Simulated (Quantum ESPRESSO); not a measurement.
# 1T-HfS2, 1 layer, rectangular cell: a series in strain along the first axis, part 4 of 7

Aim: how the results for 1T-HfS2, 1 layer, rectangular cell change with strain along the first axis.

Quantum ESPRESSO 7.5; plane-wave DFT, PBE, GBRV ultrasoft pseudopotentials.

So far. Step 2 (Variable-cell relaxation of the reference):  The last row is no step: it is a fresh SCF in the final cell with a new plane-wave basis, +1 meV from the row before. Step 3 (Relaxing the ions, -4 %): The relaxation lowers the energy by 6 meV an atom.

### 6. Bands along a path, -4 %

Bands along a path place the edges.

File m0.bands.in:

```
&control
  prefix = 'm0.bands'
  outdir = './out'
  pseudo_dir = './pseudo'
  calculation = 'bands'
/
&system
  ibrav = 0
  nat = 6
  ntyp = 2
  ecutwfc = 40
  ecutrho = 200
  occupations = 'smearing'
  smearing = 'fd'
  degauss = 0.002
  nbnd = 30
/
&electrons
  conv_thr = 1e-07
  mixing_beta = 0.4
  electron_maxstep = 120
  mixing_mode = 'plain'
/
ATOMIC_SPECIES
  S   32.0600  s_pbe_v1.4.uspp.F.UPF
  Hf  178.4900  hf_pbe_v1.uspp.F.UPF
CELL_PARAMETERS angstrom
  3.50851817184000 0.00000000000000 0.00000000000000
  0.00000000000000 6.32755467500000 0.00000000000000
  0.00000000000000 0.00000000000000 18.21215919100000
ATOMIC_POSITIONS crystal
  S   0.500000000000 0.169679260900 0.418937320600
  S   0.000000000000 0.669679194200 0.418937332600
  Hf  0.000000000000 0.000000000000 0.500000000000
  Hf  0.500000000000 0.500000000000 0.500000000000
  S   0.000000000000 0.330320805700 0.581062667400
  S   0.500000000000 0.830320739000 0.581062679400
K_POINTS crystal_b
5
  0.0000000000 0.0000000000 0.0000000000 12
  0.5000000000 0.0000000000 0.0000000000 12
  0.5000000000 0.5000000000 0.0000000000 12
  0.0000000000 0.5000000000 0.0000000000 12
  0.0000000000 0.0000000000 0.0000000000 1
```

Command:

```
$ cp -r out/m0.scf.save out/m0.bands.save
$ cp out/m0.scf.xml out/m0.bands.xml
$ OMP_NUM_THREADS=1 mpirun -n 4 pw.x -nk 4 -in m0.bands.in > m0.bands.out
```

Output:

```text
[banner, memory and clock lines left out]
Program PWSCF v.7.5 starts

          URL

     Atomic positions and unit cell read from directory:
     ./out/m0.bands.save/

     Found identity + (  0.5000  0.5000  0.0000) symmetry
     This is a supercell, fractional translations are disabled
     Message from routine setup:
     using ibrav=0 with symmetry is DISCOURAGED, use correct ibrav instead

     G-vector sticks info

     bravais-lattice index     =            0
     lattice parameter (alat)  =       6.6301  a.u.
     unit-cell volume          =    2728.4605 (a.u.)^3
     number of atoms/cell      =            6
     number of atomic types    =            2
     number of electrons       =        48.00
     number of Kohn-Sham states=           30
     kinetic-energy cutoff     =      40.0000  Ry
     charge density cutoff     =     200.0000  Ry
     Exchange-correlation= SLA  PW   PBE  PBE
                           (   1   4   3   4   0   0   0)

     celldm(1)=   6.630138  celldm(2)=   0.000000  celldm(3)=   0.000000
     celldm(4)=   0.000000  celldm(5)=   0.000000  celldm(6)=   0.000000

     crystal axes: (cart. coord. in units of alat)
               a(1) = (   1.000000   0.000000   0.000000 )
               a(2) = (   0.000000   1.803484   0.000000 )
               a(3) = (   0.000000   0.000000   5.190841 )

     reciprocal axes: (cart. coord. in units 2 pi/alat)
               b(1) = (  1.000000  0.000000  0.000000 )
               b(2) = (  0.000000  0.554482  0.000000 )
               b(3) = (  0.000000  0.000000  0.192647 )

     PseudoPot. # 1 for S  read from file:
     ./pseudo/s_pbe_v1.4.uspp.F.UPF
     Pseudo is Ultrasoft + core correction, Zval =  6.0
     Generated by new atomic code, or converted to UPF format
     Using radial grid of  907 points,  6 beta functions with:
                l(1) =   0
                l(2) =   0
                l(3) =   1
                l(4) =   1
                l(5) =   2
                l(6) =   2
     Q(r) pseudized with  8 coefficients,  rinner =    1.300   1.300   1.300
                                                       1.300   1.300

     PseudoPot. # 2 for Hf read from file:
     ./pseudo/hf_pbe_v1.uspp.F.UPF
     Pseudo is Ultrasoft + core correction, Zval = 12.0
     Generated by new atomic code, or converted to UPF format
     Using radial grid of  921 points,  8 beta functions with:
                l(1) =   0
                l(2) =   0
                l(3) =   0
                l(4) =   1
                l(5) =   1
                l(6) =   2
                l(7) =   2
                l(8) =   3
     Q(r) pseudized with  6 coefficients,  rinner =    1.200   1.200   1.200
                                                       1.200   1.200   1.200
                                                       1.200

     atomic species   valence    mass     pseudopotential
     S                 6.00    32.06000     S ( 1.00)
     Hf               12.00   178.49000     Hf( 1.00)

      4 Sym. Ops., with inversion, found

   Cartesian axes

     site n.     atom                  positions (alat units)
         1        S      tau(   1) = (   0.5000000   0.3060137   2.1746369  )
         2        S      tau(   2) = (   0.0000000   1.2077554   2.1746370  )
         3        Hf     tau(   3) = (   0.0000000   0.0000000   2.5954204  )
         4        Hf     tau(   4) = (   0.5000000   0.9017418   2.5954204  )
         5        S      tau(   5) = (   0.0000000   0.5957281   3.0162038  )
         6        S      tau(   6) = (   0.5000000   1.4974698   3.0162038  )

     number of k points=    49  Fermi-Dirac smearing, width (Ry)=  0.0020
                       cart. coord. in units 2pi/alat
        k(    1) = (   0.0000000   0.0000000   0.0000000), wk =   0.0408163
        k(    2) = (   0.0416667   0.0000000   0.0000000), wk =   0.0408163
        k(    3) = (   0.0833333   0.0000000   0.0000000), wk =   0.0408163
        k(    4) = (   0.1250000   0.0000000   0.0000000), wk =   0.0408163
        k(    5) = (   0.1666667   0.0000000   0.0000000), wk =   0.0408163
        k(    6) = (   0.2083333   0.0000000   0.0000000), wk =   0.0408163
        k(    7) = (   0.2500000   0.0000000   0.0000000), wk =   0.0408163
        k(    8) = (   0.2916667   0.0000000   0.0000000), wk =   0.0408163
        k(    9) = (   0.3333333   0.0000000   0.0000000), wk =   0.0408163
        k(   10) = (   0.3750000   0.0000000   0.0000000), wk =   0.0408163
        k(   11) = (   0.4166667   0.0000000   0.0000000), wk =   0.0408163
        k(   12) = (   0.4583333   0.0000000   0.0000000), wk =   0.0408163
        k(   13) = (   0.5000000   0.0000000   0.0000000), wk =   0.0408163
        k(   14) = (   0.5000000   0.0231034   0.0000000), wk =   0.0408163
        k(   15) = (   0.5000000   0.0462069   0.0000000), wk =   0.0408163
        k(   16) = (   0.5000000   0.0693103   0.0000000), wk =   0.0408163
        k(   17) = (   0.5000000   0.0924137   0.0000000), wk =   0.0408163
        k(   18) = (   0.5000000   0.1155172   0.0000000), wk =   0.0408163
        k(   19) = (   0.5000000   0.1386206   0.0000000), wk =   0.0408163
        k(   20) = (   0.5000000   0.1617241   0.0000000), wk =   0.0408163
        k(   21) = (   0.5000000   0.1848275   0.0000000), wk =   0.0408163
        k(   22) = (   0.5000000   0.2079309   0.0000000), wk =   0.0408163
        k(   23) = (   0.5000000   0.2310344   0.0000000), wk =   0.0408163
        k(   24) = (   0.5000000   0.2541378   0.0000000), wk =   0.0408163
        k(   25) = (   0.5000000   0.2772412   0.0000000), wk =   0.0408163
        k(   26) = (   0.4583333   0.2772412   0.0000000), wk =   0.0408163
        k(   27) = (   0.4166667   0.2772412   0.0000000), wk =   0.0408163
        k(   28) = (   0.3750000   0.2772412   0.0000000), wk =   0.0408163
        k(   29) = (   0.3333333   0.2772412   0.0000000), wk =   0.0408163
        k(   30) = (   0.2916667   0.2772412   0.0000000), wk =   0.0408163
        k(   31) = (   0.2500000   0.2772412   0.0000000), wk =   0.0408163
        k(   32) = (   0.2083333   0.2772412   0.0000000), wk =   0.0408163
        k(   33) = (   0.1666667   0.2772412   0.0000000), wk =   0.0408163
        k(   34) = (   0.1250000   0.2772412   0.0000000), wk =   0.0408163
        k(   35) = (   0.0833333   0.2772412   0.0000000), wk =   0.0408163
        k(   36) = (   0.0416667   0.2772412   0.0000000), wk =   0.0408163
        k(   37) = (   0.0000000   0.2772412   0.0000000), wk =   0.0408163
        k(   38) = (   0.0000000   0.2541378   0.0000000), wk =   0.0408163
        k(   39) = (   0.0000000   0.2310344   0.0000000), wk =   0.0408163
[...]
-4.3422  -4.3422  -4.2381  -4.2381  -3.1632  -3.1632  -2.9640  -2.9640
    -0.6542  -0.6542   2.3109   2.3109   2.8186   2.8186

          k = 0.4167 0.2772 0.0000 ( 11666 PWs)   bands (ev):

   -63.7143 -63.7143 -32.4962 -32.4962 -32.3532 -32.3532 -32.3299 -32.3299
   -13.6010 -13.6010 -13.1111 -13.1111  -6.5024  -6.5024  -5.0268  -5.0268
    -4.3026  -4.3026  -4.2311  -4.2311  -3.1555  -3.1555  -3.0329  -3.0329
    -0.5646  -0.5645   2.3041   2.3041   2.6067   2.6067

          k = 0.3750 0.2772 0.0000 ( 11668 PWs)   bands (ev):

   -63.7147 -63.7147 -32.4831 -32.4831 -32.3542 -32.3542 -32.3315 -32.3315
   -13.6117 -13.6117 -13.1827 -13.1827  -6.3182  -6.3182  -5.0922  -5.0922
    -4.2830  -4.2830  -4.2377  -4.2377  -3.1825  -3.1825  -3.0580  -3.0580
    -0.4247  -0.4247   2.2039   2.2039   2.4224   2.4224

          k = 0.3333 0.2772 0.0000 ( 11648 PWs)   bands (ev):

   -63.7153 -63.7153 -32.4664 -32.4664 -32.3555 -32.3555 -32.3332 -32.3332
   -13.6363 -13.6363 -13.2609 -13.2609  -6.0851  -6.0851  -5.1422  -5.1422
    -4.3137  -4.3137  -4.2508  -4.2508  -3.2819  -3.2819  -2.9663  -2.9663
    -0.2441  -0.2441   1.9212   1.9212   2.3949   2.3949

          k = 0.2917 0.2772 0.0000 ( 11638 PWs)   bands (ev):

   -63.7159 -63.7159 -32.4478 -32.4478 -32.3572 -32.3572 -32.3340 -32.3340
   -13.6848 -13.6848 -13.3271 -13.3271  -5.8290  -5.8290  -5.1736  -5.1736
    -4.4248  -4.4248  -4.2132  -4.2132  -3.3821  -3.3821  -2.8291  -2.8291
    -0.0322  -0.0322   1.5994   1.5994   2.3988   2.3988

          k = 0.2500 0.2772 0.0000 ( 11630 PWs)   bands (ev):

   -63.7166 -63.7166 -32.4294 -32.4294 -32.3593 -32.3593 -32.3330 -32.3330
   -13.7604 -13.7604 -13.3691 -13.3691  -5.5861  -5.5861  -5.1954  -5.1954
    -4.5477  -4.5477  -4.1336  -4.1336  -3.4612  -3.4612  -2.6868  -2.6868
     0.2021   0.2021   1.2771   1.2771   2.4006   2.4006

          k = 0.2083 0.2772 0.0000 ( 11660 PWs)   bands (ev):

   -63.7173 -63.7173 -32.4137 -32.4137 -32.3619 -32.3618 -32.3287 -32.3287
   -13.8523 -13.8523 -13.3902 -13.3902  -5.3986  -5.3986  -5.2286  -5.2286
    -4.6269  -4.6269  -4.0137  -4.0137  -3.4907  -3.4907  -2.5705  -2.5705
     0.4435   0.4435   0.9683   0.9683   2.3860   2.3860

          k = 0.1667 0.2772 0.0000 ( 11694 PWs)   bands (ev):

   -63.7179 -63.7179 -32.4026 -32.4026 -32.3646 -32.3646 -32.3209 -32.3209
   -13.9451 -13.9451 -13.3992 -13.3992  -5.3324  -5.3324  -5.2475  -5.2475
    -4.6266  -4.6266  -3.9182  -3.9182  -3.3990  -3.3990  -2.4996  -2.4996
     0.5442   0.5442   0.8145   0.8145   2.3392   2.3392

          k = 0.1250 0.2772 0.0000 ( 11682 PWs)   bands (ev):

   -63.7185 -63.7185 -32.3959 -32.3959 -32.3671 -32.3671 -32.3108 -32.3108
   -14.0268 -14.0268 -13.4024 -13.4024  -5.4109  -5.4109  -5.1996  -5.1996
    -4.5629  -4.5629  -3.9069  -3.9069  -3.1544  -3.1544  -2.4778  -2.4778
     0.2824   0.2824   1.0323   1.0323   2.2525   2.2525

          k = 0.0833 0.2772 0.0000 ( 11716 PWs)   bands (ev):

   -63.7189 -63.7189 -32.3924 -32.3924 -32.3693 -32.3693 -32.3013 -32.3013
   -14.0898 -14.0898 -13.4031 -13.4031  -5.4935  -5.4935  -5.1720  -5.1720
    -4.4746  -4.4746  -3.9362  -3.9362  -2.8533  -2.8533  -2.4919  -2.4919
    -0.0032  -0.0032   1.2886   1.2886   2.1307   2.1307

          k = 0.0417 0.2772 0.0000 ( 11686 PWs)   bands (ev):

   -63.7191 -63.7191 -32.3908 -32.3908 -32.3706 -32.3706 -32.2946 -32.2946
   -14.1294 -14.1294 -13.4031 -13.4031  -5.5496  -5.5496  -5.1600  -5.1600
    -4.3970  -4.3970  -3.9698  -3.9698  -2.6016  -2.6016  -2.5166  -2.5166
    -0.2304  -0.2304   1.5284   1.5284   1.9814   1.9814

          k = 0.0000 0.2772 0.0000 ( 11680 PWs)   bands (ev):

   -63.7192 -63.7192 -32.3904 -32.3904 -32.3711 -32.3710 -32.2922 -32.2922
   -14.1429 -14.1429 -13.4030 -13.4030  -5.5693  -5.5693  -5.1567  -5.1567
    -4.3648  -4.3648  -3.9852  -3.9852  -2.5316  -2.5316  -2.4964  -2.4964
    -0.3216  -0.3216   1.6811   1.6811   1.8609   1.8609

          k = 0.0000 0.2541 0.0000 ( 11700 PWs)   bands (ev):

   -63.7197 -63.7188 -32.4027 -32.3817 -32.3696 -32.3689 -32.2950 -32.2895
   -14.2274 -14.0582 -13.4035 -13.4003  -5.6237  -5.5629  -5.1576  -5.1356
    -4.4947  -4.1825  -4.0030  -3.9725  -2.5981  -2.5439  -2.4848  -2.4382
    -0.3901  -0.2488   1.5681   1.7640   1.7867   1.9538

          k = 0.0000 0.2310 0.0000 ( 11674 PWs)   bands (ev):

   -63.7201 -63.7184 -32.4154 -32.3808 -32.3673 -32.3591 -32.2976 -32.2868
   -14.3099 -13.9758 -13.4026 -13.3944  -5.7176  -5.5994  -5.1274  -5.1184
    -4.5565  -4.0250  -3.9653  -3.9646  -2.6806  -2.5806  -2.4596  -2.3699
    -0.4527  -0.1739   1.4483   1.6630   1.8849   2.0431

          k = 0.0000 0.2079 0.0000 ( 11682 PWs)   bands (ev):

   -63.7205 -63.7179 -32.4278 -32.3824 -32.3650 -32.3472 -32.3002 -32.2842
   -14.3888 -13.8985 -13.4008 -13.3839  -5.8401  -5.6605  -5.1151  -5.0735
    -4.5517  -4.0501  -3.9635  -3.7239  -2.7749  -2.6071  -2.4566  -2.2930
    -0.5087  -0.0999   1.3228   1.5582   1.9758   2.1289

          k = 0.0000 0.1848 0.0000 ( 11664 PWs)   bands (ev):

   -63.7209 -63.7175 -32.4396 -32.3844 -32.3627 -32.3353 -32.3026 -32.2817
   -14.4625 -13.8294 -13.3985 -13.3673  -5.9794  -5.7304  -5.1171  -5.0053
    -4.5029  -4.0769  -3.9665  -3.4695  -2.8755  -2.6245  -2.4749  -2.2089
    -0.5582  -0.0300   1.1935   1.4506   2.0598   2.2107

          k = 0.0000 0.1617 0.0000 ( 11678 PWs)   bands (ev):

   -63.7213 -63.7172 -32.4506 -32.3865 -32.3606 -32.3242 -32.3049 -32.2795
   -14.5300 -13.7714 -13.3960 -13.3434  -6.1236  -5.8005  -5.1138  -4.9285
    -4.4351  -4.1041  -3.9733  -3.2088  -2.9766  -2.6342  -2.5120  -2.1201
    -0.6012   0.0320   1.0627   1.3415   2.1368   2.2874

          k = 0.0000 0.1386 0.0000 ( 11670 PWs)   bands (ev):

   -63.7216 -63.7168 -32.4604 -32.3884 -32.3586 -32.3140 -32.3069 -32.2774
   -14.5904 -13.7262 -13.3936 -13.3124  -6.2632  -5.8659  -5.1015  -4.8469
    -4.3655  -4.1303  -3.9826  -3.0719  -2.9489  -2.6382  -2.5637  -2.0293
    -0.6382   0.0825   0.9338   1.2334   2.2067   2.3571

          k = 0.0000 0.1155 0.0000 ( 11678 PWs)   bands (ev):

   -63.7219 -63.7165 -32.4691 -32.3901 -32.3569 -32.3087 -32.3051 -32.2756
   -14.6428 -13.6934 -13.3914 -13.2764  -6.3911  -5.9240  -5.0804  -4.7642
    -4.3055  -4.1545  -3.9931  -3.1551  -2.7050  -2.6382  -2.6168  -1.9397
    -0.6695   0.1174   0.8105   1.1302   2.2688   2.4177

          k = 0.0000 0.0924 0.0000 ( 11680 PWs)   bands (ev):

   -63.7222 -63.7163 -32.4763 -32.3916 -32.3554 -32.3102 -32.2975 -32.2741
   -14.6865 -13.6710 -13.3894 -13.2393  -6.5019  -5.9731  -5.0531  -4.6844
    -4.2623  -4.1757  -4.0035  -3.2210  -2.7003  -2.6358  -2.4506  -1.8554
    -0.6951   0.1336   0.6977   1.0371   2.3222   2.4671

          k = 0.0000 0.0693 0.0000 ( 11654 PWs)   bands (ev):

   -63.7224 -63.7161 -32.4821 -32.3927 -32.3542 -32.3114 -32.2914 -32.2729
   -14.7210 -13.6565 -13.3879 -13.2054  -6.5919  -6.0122  -5.0235  -4.6127
    -4.2381  -4.1930  -4.0127  -3.2670  -2.7629  -2.6324  -2.2411  -1.7813
    -0.7154   0.1300   0.6008   0.9609   2.3657   2.5039

          k = 0.0000 0.0462 0.0000 ( 11648 PWs)   bands (ev):

   -63.7225 -63.7159 -32.4862 -32.3935 -32.3533 -32.3123 -32.2870 -32.2720
   -14.7460 -13.6477 -13.3867 -13.1784  -6.6582  -6.0406  -4.9962  -4.5548
    -4.2298  -4.2058  -4.0200  -3.2945  -2.8165  -2.6292  -2.0712  -1.7228
    -0.7300   0.1112   0.5255   0.9063   2.3979   2.5285

          k = 0.0000 0.0231 0.0000 ( 11650 PWs)   bands (ev):

   -63.7226 -63.7159 -32.4888 -32.3941 -32.3528 -32.3128 -32.2843 -32.2715
   -14.7611 -13.6430 -13.3860 -13.1611  -6.6987  -6.0577  -4.9768  -4.5167
    -4.2300  -4.2137  -4.0245  -3.3078  -2.8526  -2.6270  -1.9586  -1.6849
    -0.7389   0.0896   0.4775   0.8746   2.4178   2.5421

          k = 0.0000 0.0000 0.0000 ( 11645 PWs)   bands (ev):

   -63.7226 -63.7158 -32.4896 -32.3942 -32.3527 -32.3129 -32.2835 -32.2713
   -14.7662 -13.6415 -13.3857 -13.1552  -6.7124  -6.0635  -4.9697  -4.5034
    -4.2311  -4.2163  -4.0261  -3.3116  -2.8654  -2.6262  -1.9189  -1.6718
    -0.7419   0.0802   0.4610   0.8644   2.4245   2.5464

     XML data file, pseudopotentials, collected wavefunctions

                                        0.00s GPU  (     592 calls)
```

The job ended after 87 s (4 MPI ranks of Arm Neoverse V1, shared host; peak memory 0.57 GiB; 5.8 min of CPU time).

This step gave:

| Item | Value |
| --- | --- |
| conduction bottom, on the run's zero | -0.7419 eV |
| gap by band count | 0.9299 eV |

Band numbers count within the set of bands kept for display. Electronic bands along the path, in eV, zero at the highest filled level of the SCF mesh; v1 is the highest filled band, c1 the lowest empty one:

```csv
point,v4,v3,v2,v1,c1,c2,c3,c4
Γ,-1.19,-0.95,-0.25,0.00,0.93,1.75,2.13,2.54
halfway,-2.04,-1.84,-1.30,-0.68,2.17,2.29,2.50,3.47
X,-2.28,-2.28,-1.49,-1.49,2.46,2.46,2.79,2.79
halfway,-1.93,-1.93,-1.49,-1.49,1.59,1.59,3.56,3.56
S,-1.49,-1.49,-1.26,-1.26,0.99,0.99,3.98,3.98
halfway,-1.79,-1.79,-1.01,-1.01,1.87,1.87,2.95,2.95
Y,-0.86,-0.86,-0.82,-0.82,1.35,1.35,3.35,3.35
halfway,-1.28,-0.97,-0.89,-0.36,1.03,1.75,2.61,2.91
Γ,-1.19,-0.95,-0.25,0.00,0.93,1.75,2.13,2.54
```

Along this path the valence top lies at Γ and the conduction bottom at Γ.

(Part 4 of 7 ends here.)

[Logs are printed without paths, hosts, clocks, repeated set-up lines and the standing remarks that a program may print on its own settings, such as how far it seeks lower states.]

[Hosts, paths, dates, database ids (printed as entryN), source tags and the programs' standing remarks are cut or masked in the printed files.]

[Maps of the electrostatic potential energy from the unnamed code leave out the sawtooth potential of an applied field or a dipole correction, so their vacuum need not be flat; planar profiles and work functions include it.]
